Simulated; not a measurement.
# Pb on Cu(110), ontop start, 2x2 cell: work function, bands and core levels, part 2 of 4

What would XPS and UPS show for Pb on Cu(110), ontop start, 2x2 cell? Spin–orbit coupling is left out of the bands throughout.

DFT, PBE, plane-wave PAW, scalar-relativistic; PAW set soft_1.

So far, work function, upper face (eV): step 2 (the clean face) 4.39.

### 3. Relaxing the atoms

System of this step: Cu20Pb. The cell holds 21 atoms: 1 Pb and 20 Cu. Cell: a = 7.260 Å, b = 5.134 Å, c = 22.784 Å, α = 90.0°, β = 90.0°, γ = 90.0°. It derives from Cu. How the cell was made: adsorbate; added: Pb; site: ontop; coverage 0.25 monolayer; cell: 2x2; on one face. Regions: ad, 1 atom (1 Pb); L1, 4 atoms (4 Cu); L2, 4 atoms (4 Cu); L3, 4 atoms (4 Cu); rest, 8 atoms (8 Cu). Vacuum lies along c.

Levels and vacuum steps follow bond lengths, so the atoms are relaxed first. 12 atoms are held to stand for the bulk. A dipole correction cancels the field between unlike faces.

File input.yaml:

```yaml
crystal:
  lattice:
    - [7.26, 0.0, 0.0]
    - [0.0, 5.1335952314, 0.0]
    - [0.0, 0.0, 22.7835952314]
  atoms:
    - { symbol: Pb, position: [0.001654729, 0.0, 0.670815781] }
    - { symbol: Cu, position: [0.0, 0.0, 0.554504024] }
    - { symbol: Cu, position: [0.5, 0.0, 0.554504024] }
    - { symbol: Cu, position: [0.0, 0.5, 0.554504024] }
    - { symbol: Cu, position: [0.5, 0.5, 0.554504024] }
    - { symbol: Cu, position: [0.25, 0.25, 0.498174073] }
    - { symbol: Cu, position: [0.75, 0.25, 0.498174073] }
    - { symbol: Cu, position: [0.25, 0.75, 0.498174073] }
    - { symbol: Cu, position: [0.75, 0.75, 0.498174073] }
    - { symbol: Cu, position: [0.0, 0.0, 0.441844121] }
    - { symbol: Cu, position: [0.5, 0.0, 0.441844121] }
    - { symbol: Cu, position: [0.0, 0.5, 0.441844121] }
    - { symbol: Cu, position: [0.5, 0.5, 0.441844121] }
    - { symbol: Cu, position: [0.25, 0.25, 0.38551417] }
    - { symbol: Cu, position: [0.75, 0.25, 0.38551417] }
    - { symbol: Cu, position: [0.25, 0.75, 0.38551417] }
    - { symbol: Cu, position: [0.75, 0.75, 0.38551417] }
    - { symbol: Cu, position: [0.0, 0.0, 0.329184219] }
    - { symbol: Cu, position: [0.5, 0.0, 0.329184219] }
    - { symbol: Cu, position: [0.0, 0.5, 0.329184219] }
    - { symbol: Cu, position: [0.5, 0.5, 0.329184219] }
kpoints:
  mp_grid: { grid: [4, 6, 1] }
scf:
  occupations: { method: fermi_dirac, width: 0.05 }
  n_extra_bands: 16
hamiltonian:
  xc: pbe
  pseudopotentials: { kind: paw, paw: { folder: soft_1 } }
output:
  forces: true
  write_potential: true
  volumetric_format: []
efield:
  axis: 3
  dipole_correction: true
relax:
  f_tol: 0.03
  max_steps: 45
  constraints: [{ sites: [9, 10, 11, 12, 13, 14, 15, 16, 17, 18, 19, 20] }]
```

Run with:

```
dft run input.yaml --threads 8 --pin off --max-ram 40960MiB --backend cuda --events-out ev --progress --plain --runs-dir out
```

Numbers of over 12 decimals in the logs are rounded to 6 here.

The log of the run:

```text
[...]
concurrent solve slots: 6 of 8 are kept, ahead of what memory takes: no pass of the eigensolver takes more rounds on 6
[...]
Crystal: 21 atoms, lattice volume = 849.142 Å³
Basis set: ecut = 420 eV, 16621 PW (Γ), exchange–correlation on 100×72×320 points (8 copies of the dense FFT grid, shifted against one another)
Bands: 213, of which v1, the nominal top of the filled ones, is band 197 counted from 1 (196 counted from 0)
Symmetry: 2 space group operations
[...]
k-points: 12 of 24 (time reversal used)
[...]
SCF iter   1: F=—  HF=-144419.795469 eV  |F-HF|=—  |Δ(HF+E_count)|=         —  Δρ=1.27e-1  dr2=8.54e1  ethr=3.10e-3  p=-0.000 e·Å  D=-1.88e-6 V/Å  ΔV_dip=0.00 eV  dr2_dipole=3.55e-1  V_vac-E_F(+/−)=4.28/4.28 eV  ⟨swp⟩=7.1  Hψ=10909  notcnv=0  defer=3
[...]
SCF iter   2: F=—  HF=-144502.487171 eV  |F-HF|=—  |Δ(HF+E_count)|=    8.27e1  Δρ=2.44e-1  dr2=3.73e2  ethr=3.10e-3  p=0.195 e·Å  D=4.15e-2 V/Å  ΔV_dip=-0.94 eV  dr2_dipole=2.70e1  V_vac-E_F(+/−)=2.04/2.98 eV  ⟨swp⟩=4.0  Hψ=8594  notcnv=0  defer=34  recentre
[...]
SCF iter  12: F=-144404.201442 eV  HF=-144404.201437 eV  |F-HF|=5.45e-6  |Δ(HF+E_count)|=   5.50e-6  Δρ=3.89e-5  dr2=1.18e-5  ethr=5.71e-9  p=0.136 e·Å  D=2.90e-2 V/Å  ΔV_dip=-0.66 eV  dr2_dipole=5.72e-8  V_vac-E_F(+/−)=3.60/4.26 eV  ⟨swp⟩=12.0  Hψ=35771  notcnv=0
SCF 1 converged in 12 iterations: F = -144404.201442 eV  dr2 = 1.18e-5
[...]
relax step   1: F+E_penalty+E_count = -144404.20144225 eV  Δ(F+E_penalty+E_count) = +0.000e0 eV  max|allowed force component| = 1.165e0 eV/Å  Δτ_max = 0.0000 Å  (12 SCF iters, dr2 threshold 2.25e-5 eV, accepted)
[...]
SCF 2 converged in 7 iterations: F = -144404.413573 eV  dr2 = 2.79e-5
[...]
relax step   3: F+E_penalty+E_count = -144404.54251826 eV  Δ(F+E_penalty+E_count) = -1.289e-1 eV  max|allowed force component| = 2.981e-1 eV/Å  Δτ_max = 0.1957 Å  (8 SCF iters, dr2 threshold 2.12e-5 eV, accepted)
[...]
SCF 5 converged in 6 iterations: F = -144404.554300 eV  dr2 = 1.07e-6
[...]
relax step   6: F+E_penalty+E_count = -144404.57004402 eV  Δ(F+E_penalty+E_count) = -1.574e-2 eV  max|allowed force component| = 1.417e-1 eV/Å  Δτ_max = 0.2000 Å  (10 SCF iters, accepted)
[...]
relax step   9: F+E_penalty+E_count = -144404.79562625 eV  Δ(F+E_penalty+E_count) = -1.080e-1 eV  max|allowed force component| = 5.211e-1 eV/Å  Δτ_max = 0.1956 Å  (5 SCF iters, dr2 threshold 1.00e-4 eV, accepted)
[...]
relax step  12: F+E_penalty+E_count = -144405.28311090 eV  Δ(F+E_penalty+E_count) = -1.771e-1 eV  max|allowed force component| = 6.366e-1 eV/Å  Δτ_max = 0.1942 Å  (6 SCF iters, dr2 threshold 1.00e-4 eV, accepted)
[...]
SCF 14 converged in 7 iterations: F = -144405.546450 eV  dr2 = 2.73e-5
[...]
relax step  15: F+E_penalty+E_count = -144405.56370763 eV  Δ(F+E_penalty+E_count) = -1.726e-2 eV  max|allowed force component| = 1.489e-1 eV/Å  Δτ_max = 0.2000 Å  (9 SCF iters, dr2 threshold 1.12e-5 eV, accepted)
[...]
SCF 17 converged in 5 iterations: F = -144405.577839 eV  dr2 = 1.10e-9
[...]
--- Relaxed structure (17 steps of the walk, 17 accepted, 0 SCFs on fresh bases) ---
  F+E_penalty+E_count = -144405.57783943 eV   max|allowed force component| = 6.142e-3 eV/Å
  atoms:
    - { symbol: Pb, position: [0.250301, 0.0, 0.622673] }
    - { symbol: Cu, position: [-0.029725, 0.0, 0.551256] }
    - { symbol: Cu, position: [0.529966, 0.0, 0.551247] }
    - { symbol: Cu, position: [0.000442801, 0.500000, 0.553705] }
    - { symbol: Cu, position: [0.499664, 0.500000, 0.553684] }
    - { symbol: Cu, position: [0.250010, 0.248426, 0.501424] }
    - { symbol: Cu, position: [0.750067, 0.258902, 0.496927] }
    - { symbol: Cu, position: [0.250010, 0.751574, 0.501424] }
    - { symbol: Cu, position: [0.750067, 0.741098, 0.496927] }
    - { symbol: Cu, position: [0.0, 0.0, 0.441844] }
    - { symbol: Cu, position: [0.5, 0.0, 0.441844] }
    - { symbol: Cu, position: [0.0, 0.500000, 0.441844] }
    - { symbol: Cu, position: [0.5, 0.500000, 0.441844] }
    - { symbol: Cu, position: [0.25, 0.250000, 0.385514] }
    - { symbol: Cu, position: [0.750000, 0.250000, 0.385514] }
    - { symbol: Cu, position: [0.25, 0.750000, 0.385514] }
    - { symbol: Cu, position: [0.750000, 0.750000, 0.385514] }
    - { symbol: Cu, position: [0.0, 0.0, 0.329184] }
    - { symbol: Cu, position: [0.5, 0.0, 0.329184] }
    - { symbol: Cu, position: [0.0, 0.500000, 0.329184] }
    - { symbol: Cu, position: [0.5, 0.500000, 0.329184] }
```

Wall time 22 s (1 × NVIDIA GB200 with 8 threads of Arm Neoverse V2, shared host); peak memory 1.6 GiB; 71 s of CPU time.

Step by step:

```csv
step,energy less that of the first step (eV),largest force component (eV/Å)
1,0.0000,1.1652
2,-0.2121,0.5828
3,-0.3411,0.2981
4,-0.3516,0.1014
5,-0.3529,0.0309
6,-0.3686,0.1417
7,-0.4121,0.2580
8,-0.4862,0.3858
9,-0.5942,0.5211
10,-0.7363,0.6407
11,-0.9046,0.7026
12,-1.0817,0.6366
13,-1.2329,0.4160
14,-1.3450,0.2097
15,-1.3623,0.1489
16,-1.3764,0.0062
17,-1.3764,0.0061
```

Forces are held to the 2 operations that the run works with; a distortion that breaks them can't arise in this run.

The atoms that moved most (Å):

```csv
atom,dx,dy,dz,length
Pb1,1.805,0.000,-1.097,2.112
Cu3,0.218,0.000,-0.074,0.230
Cu2,-0.216,0.000,-0.074,0.228
Cu6,0.000,-0.008,0.074,0.074
Cu8,0.000,0.008,0.074,0.074
Cu7,0.000,0.046,-0.028,0.054
Cu9,0.000,-0.046,-0.028,0.054
Cu5,-0.002,0.000,-0.019,0.019
```

Final coordinates:

```cif
data_structure
_symmetry_space_group_name_H-M 'P 1'
_symmetry_Int_Tables_number 1
_cell_length_a 7.2600
_cell_length_b 5.1336
_cell_length_c 22.7836
_cell_angle_alpha 90.000
_cell_angle_beta 90.000
_cell_angle_gamma 90.000
_cell_volume 849.14
loop_
_atom_site_label
_atom_site_type_symbol
_atom_site_fract_x
_atom_site_fract_y
_atom_site_fract_z
_atom_site_occupancy
Pb1 Pb 0.25030 0.00000 0.62267 1
Cu2 Cu 0.97027 0.00000 0.55126 1
Cu3 Cu 0.52997 0.00000 0.55125 1
Cu4 Cu 0.00044 0.50000 0.55371 1
Cu5 Cu 0.49966 0.50000 0.55368 1
Cu6 Cu 0.25001 0.24843 0.50142 1
Cu7 Cu 0.75007 0.25890 0.49693 1
Cu8 Cu 0.25001 0.75157 0.50142 1
Cu9 Cu 0.75007 0.74110 0.49693 1
Cu10 Cu 0.00000 0.00000 0.44184 1
Cu11 Cu 0.50000 0.00000 0.44184 1
Cu12 Cu 0.00000 0.50000 0.44184 1
Cu13 Cu 0.50000 0.50000 0.44184 1
Cu14 Cu 0.25000 0.25000 0.38551 1
Cu15 Cu 0.75000 0.25000 0.38551 1
Cu16 Cu 0.25000 0.75000 0.38551 1
Cu17 Cu 0.75000 0.75000 0.38551 1
Cu18 Cu 0.00000 0.00000 0.32918 1
Cu19 Cu 0.50000 0.00000 0.32918 1
Cu20 Cu 0.00000 0.50000 0.32918 1
Cu21 Cu 0.50000 0.50000 0.32918 1
```

This step gave:

- free energy: -144405.5778 eV
- energy at zero smearing: -144405.5433 eV
- smearing term TS: 0.06904 eV
- Fermi energy: 2.087 eV
- symmetry operations: 2
- work function, upper face: 4.058 eV
- work function, lower face: 4.303 eV

The relaxation ends 66 meV an atom lower, with a largest force component of 0.0061 eV/Å on the free atoms. For the work function, upper face, step 2 gave 4.39 eV; this run, with 21 atoms, gives 4.06 eV (-7 %).

### 4. Bands by layer

This is the main run. States are solved along the surface zone's path and weighed by where they lie along the normal, since photoemission sees the top layers. The cell holds 4 small cells, so the bands are unfolded.

File input.yaml:

```yaml
crystal:
  lattice:
    - [7.26, 0.0, 0.0]
    - [0.0, 5.1335952314, 0.0]
    - [0.0, 0.0, 22.7835952314]
  atoms:
    - { symbol: Pb, position: [0.2503013251, 0.0, 0.6226731258] }
    - { symbol: Cu, position: [-0.029725415, 0.0, 0.551256128] }
    - { symbol: Cu, position: [0.5299657934, 0.0, 0.5512472266] }
    - { symbol: Cu, position: [0.0004428011, 0.5, 0.5537053609] }
    - { symbol: Cu, position: [0.4996641924, 0.5, 0.5536841504] }
    - { symbol: Cu, position: [0.2500102854, 0.2484258182, 0.5014242898] }
    - { symbol: Cu, position: [0.7500674379, 0.2589020023, 0.4969267061] }
    - { symbol: Cu, position: [0.2500102854, 0.7515741818, 0.5014242898] }
    - { symbol: Cu, position: [0.7500674379, 0.7410979977, 0.4969267061] }
    - { symbol: Cu, position: [0.0, 0.0, 0.441844121] }
    - { symbol: Cu, position: [0.5, 0.0, 0.441844121] }
    - { symbol: Cu, position: [0.0, 0.5, 0.441844121] }
    - { symbol: Cu, position: [0.5, 0.5, 0.441844121] }
    - { symbol: Cu, position: [0.25, 0.25, 0.38551417] }
    - { symbol: Cu, position: [0.75, 0.25, 0.38551417] }
    - { symbol: Cu, position: [0.25, 0.75, 0.38551417] }
    - { symbol: Cu, position: [0.75, 0.75, 0.38551417] }
    - { symbol: Cu, position: [0.0, 0.0, 0.329184219] }
    - { symbol: Cu, position: [0.5, 0.0, 0.329184219] }
    - { symbol: Cu, position: [0.0, 0.5, 0.329184219] }
    - { symbol: Cu, position: [0.5, 0.5, 0.329184219] }
kpoints:
  mp_grid: { grid: [6, 8, 1] }
scf:
  occupations: { method: fermi_dirac, width: 0.05 }
  n_extra_bands: 20
hamiltonian:
  xc: pbe
  pseudopotentials: { kind: paw, paw: { folder: soft_1 } }
output:
  forces: true
  write_potential: true
  volumetric_format: []
  dos:
    projected:
      site_lists:
        adsorbate: [0]
        layer_1: [1, 2, 3, 4]
        layer_2: [5, 6, 7, 8]
        layer_3: [9, 10, 11, 12]
        other_layers: [13, 14, 15, 16, 17, 18, 19, 20]
    de: 0.05
    e_range: [-30, 12]
    method: { smearing: { sigma: 0.15, scheme: gaussian } }
  eigenstates:
    kpoints:
      - [0.0, 0.0, 0.0]
      - [-0.125, 0.0, 0.0]
      - [-0.25, 0.0, 0.0]
      - [-0.375, 0.0, 0.0]
      - [0.5, 0.0, 0.0]
      - [0.375, 0.0, 0.0]
      # [... 9 more points ...]
      - [0.0, -0.2, 0.0]
      - [0.0, -0.1, 0.0]
    e_range: [-8.0, 4.0]
    unfold:
      supercell_matrix: [[2, 0, 0], [0, 2, 0], [0, 0, 1]]
      layers:
        axis: 3
        edges: [0.153619, 0.387339, 0.441444, 0.510414, 0.588188, 0.798237]
efield:
  axis: 3
  dipole_correction: true
```

The log of the run:

```text
[...]
Crystal: 21 atoms, lattice volume = 849.142 Å³
Basis set: ecut = 420 eV, 16621 PW (Γ), exchange–correlation on 100×72×320 points (8 copies of the dense FFT grid, shifted against one another)
Bands: 217, of which v1, the nominal top of the filled ones, is band 197 counted from 1 (196 counted from 0)
Symmetry: 2 space group operations
[...]
k-points: 20 of 48 (time reversal used)
[...]
SCF iter   1: F=—  HF=-144421.399584 eV  |F-HF|=—  |Δ(HF+E_count)|=         —  Δρ=1.31e-1  dr2=9.05e1  ethr=3.10e-3  p=0.000 e·Å  D=3.34e-6 V/Å  ΔV_dip=-0.00 eV  dr2_dipole=3.72e-1  V_vac-E_F(+/−)=4.39/4.39 eV  ⟨swp⟩=7.7  Hψ=18808  notcnv=0  defer=28
[...]
SCF iter   6: F=—  HF=-144405.621808 eV  |F-HF|=—  |Δ(HF+E_count)|=   2.05e-2  Δρ=1.94e-3  dr2=2.06e-2  ethr=1.58e-5  p=0.043 e·Å  D=9.09e-3 V/Å  ΔV_dip=-0.21 eV  dr2_dipole=4.34e-7  V_vac-E_F(+/−)=4.13/4.33 eV  ⟨swp⟩=2.0  Hψ=6612  notcnv=0  defer=174
[...]
SCF 1 converged in 15 iterations: F = -144405.622905 eV  dr2 = 6.64e-8
[...]
SCF converged after 15 iterations
[...]
```

Elapsed: 9.1 s, on 1 × NVIDIA GB200 with 8 threads; peak memory 3.5 GiB; 29 s of CPU time.

Numbers from this step:

```yaml
free_energy: -144405.6229 eV
energy_at_zero_smearing: -144405.5864 eV
smearing_term_ts: 0.07305 eV
fermi_energy: 2.090 eV
share_of_occupied_states_in_no_projected_shell: 0.0123 of the occupied states in the window
dos_at_the_fermi_level: 8.499 states/eV/cell
work_function_upper_face: 4.045 eV
work_function_lower_face: 4.302 eV
```

A(k,E), total over k along the path and E. Zero: Fermi level.

Ten even steps from '_' (0.0 eV⁻¹) to '@' (11.8 eV⁻¹), each cell a mean:
```
__________..........::________..______________..__....____________________
__________..____....______________________________....______..____________
______..________________________..________..____....__..______..__..______
__....______..__________________..........__....________..__________....__
________......____________________..______....____________..______________
______..__..__....________________....::....________________..____..______
__....__..__________________________::::::::::::::::::::..__........::____
::....__..__________________..____........______________::..__........::::
..::..::........................::..______________________..::::..::::::..
@@%%##**************++++++++**%%%%########**************++------==++**%%@@
####%%%%%%%%%%%%%%%%@@@@@@@@@@@@%%%%%%####%%%%####******##@@%%####%%%%%%##
####%%%%%%%%##%%%%##########**++========++****++++++++++++++**%%@@%%######
%%%%%%%%########******++++++================++**####%%%%%%%%%%%%%%%%%%%%%%
------::::::----====++**++++++++++++==============++++++******++==--------
__....::::----------------==========================--------------::....__
::::::::--::::::::::::..........::--==========--::::::::::::....::::::::::
::......____________________..........____________________..::::......::::
__......__________________..____..______________________________..::..____
::____________________..______..____________________________________..::::
__..____________..__________..____________________________________________
____..____________________..______________________________________________
______..________________..________________________________________________
```
Columns: k along the path (Å⁻¹) from 0 to 4.18 (not evenly spaced); rows upwards: E (eV) from -7.7 to 3.28.

A(k,E), top over k along the path and E. Zero: Fermi level.

Ten even steps from '0' (0.00 eV⁻¹) to '9' (0.63 eV⁻¹), each cell a mean:
```
2233489879930222245443233564331201112
0001132242100010001101100120022021000
0001111332011202101111112102113311000
0010101000113110101110121100200120100
0022322101231221010011210000121212110
1212121222111111132233221111012242111
1533221100210101303221222221112114621
9221101022111122022111000011111222279
1422112222222211110000000000012111211
2122211111110000110000000000111111112
2223222111111111111111111111222222222
1111221111122122211111111001112222111
1111111111001111100000000000001111111
0000000000000000000000000000000000000
0000000000001110000000000000000110000
1111000000000000000000000000000001111
1000000000000000000000000000000000001
0000000000000000000000000000000000000
0000000000000000000000000000000000000
0000000000000000000000000000000000000
0000000000000000000000000000000000000
0000000000000000000000000000000000000
```
Columns: k along the path (Å⁻¹) from 0 to 4.18 (not evenly spaced); rows upwards: E (eV) from -7.7 to 3.28.

A(k,E), middle over k along the path and E. Zero: Fermi level.

Ten even steps from '0' (0.01 eV⁻¹) to '9' (3.24 eV⁻¹), each cell a mean:
```
0000000000100001000000000000000000000
0000000011000000000000000000000000000
0000000000000000100000001001000000000
0000001000000000100000000000000000000
0000000000000000010000000000000000000
0000010000000000011110000000001000000
0000100000000000002222222212000100100
1000000000000000011111000000110111011
1111000111111000120000000000012111211
6554444444433456766665445565322233456
6677777666788888777766665555665556766
6677777777776654322345654444456666666
9999888776655433333333467776677789999
4432223444566555543333333455777654444
0112222222345666555555555544334431110
1123333333321112345666654433331122211
2121000000000011121110001111113311122
0210000000000100100000000000000023110
3000000000000001000000000000000000233
0100000000000010000000000000000000000
0010000000000100000000000000000000000
0001000000001000000000000000000000000
```
Columns: k along the path (Å⁻¹) from 0 to 4.18 (not evenly spaced); rows upwards: E (eV) from -7.7 to 3.28.

A(k,E), bottom over k along the path and E. Zero: Fermi level.

Values in eV⁻¹, 12 rows by 16 columns, each cell a mean:
```
0.04 0.14 0.44 0.49 0.36 0.12 0.27 0.10 0.06 0.20 0.29 0.38 0.27 0.37 0.16 0.04
0.25 0.54 0.22 0.13 0.07 0.21 0.21 0.49 0.37 0.49 0.57 0.39 0.32 0.39 0.53 0.25
0.57 0.33 0.46 0.36 0.36 0.22 0.14 0.41 0.67 0.56 0.14 0.09 0.40 0.33 0.39 0.56
0.31 0.42 0.24 0.15 0.13 0.12 0.22 0.41 0.68 0.50 0.54 0.56 0.38 0.47 0.42 0.38
0.96 0.78 0.62 0.65 0.62 0.58 0.51 0.74 0.39 0.40 0.45 0.50 0.62 0.80 0.84 0.92
3.72 3.51 3.45 3.49 3.56 3.59 3.86 3.51 3.52 3.39 3.17 3.04 3.19 2.93 3.22 3.69
2.89 2.93 2.83 2.58 2.46 2.46 2.05 1.77 1.71 1.91 2.21 2.48 2.68 3.05 3.11 2.90
0.67 0.79 1.11 1.39 1.55 1.66 1.69 1.63 1.64 1.64 1.69 1.59 1.47 1.44 0.92 0.67
0.79 0.74 0.57 0.49 0.41 0.30 0.48 0.75 0.83 0.76 0.55 0.45 0.43 0.46 0.78 0.84
0.43 0.33 0.13 0.08 0.10 0.32 0.21 0.12 0.06 0.06 0.06 0.06 0.06 0.19 0.36 0.40
0.19 0.14 0.31 0.37 0.34 0.11 0.14 0.03 0.02 0.02 0.02 0.02 0.02 0.03 0.06 0.19
0.04 0.16 0.06 0.03 0.04 0.16 0.03 0.01 0.01 0.01 0.01 0.01 0.01 0.01 0.02 0.02
```
Columns: k along the path (Å⁻¹) from 0 to 4.18 (not evenly spaced); rows upwards: E (eV) from -7.7 to 3.28.

(Part 2 of 4 ends here.)

[Logs are printed without paths, hosts, clocks, repeated set-up lines and the standing remarks that a program may print on its own settings, such as how far it seeks lower states.]

[Hosts, paths, dates, database ids (printed as entryN), source tags and the programs' standing remarks are cut or masked in the printed files.]

[Maps of the electrostatic potential energy from the program leave out the sawtooth potential of an applied field or a dipole correction, so their vacuum need not be flat; work functions include it.]
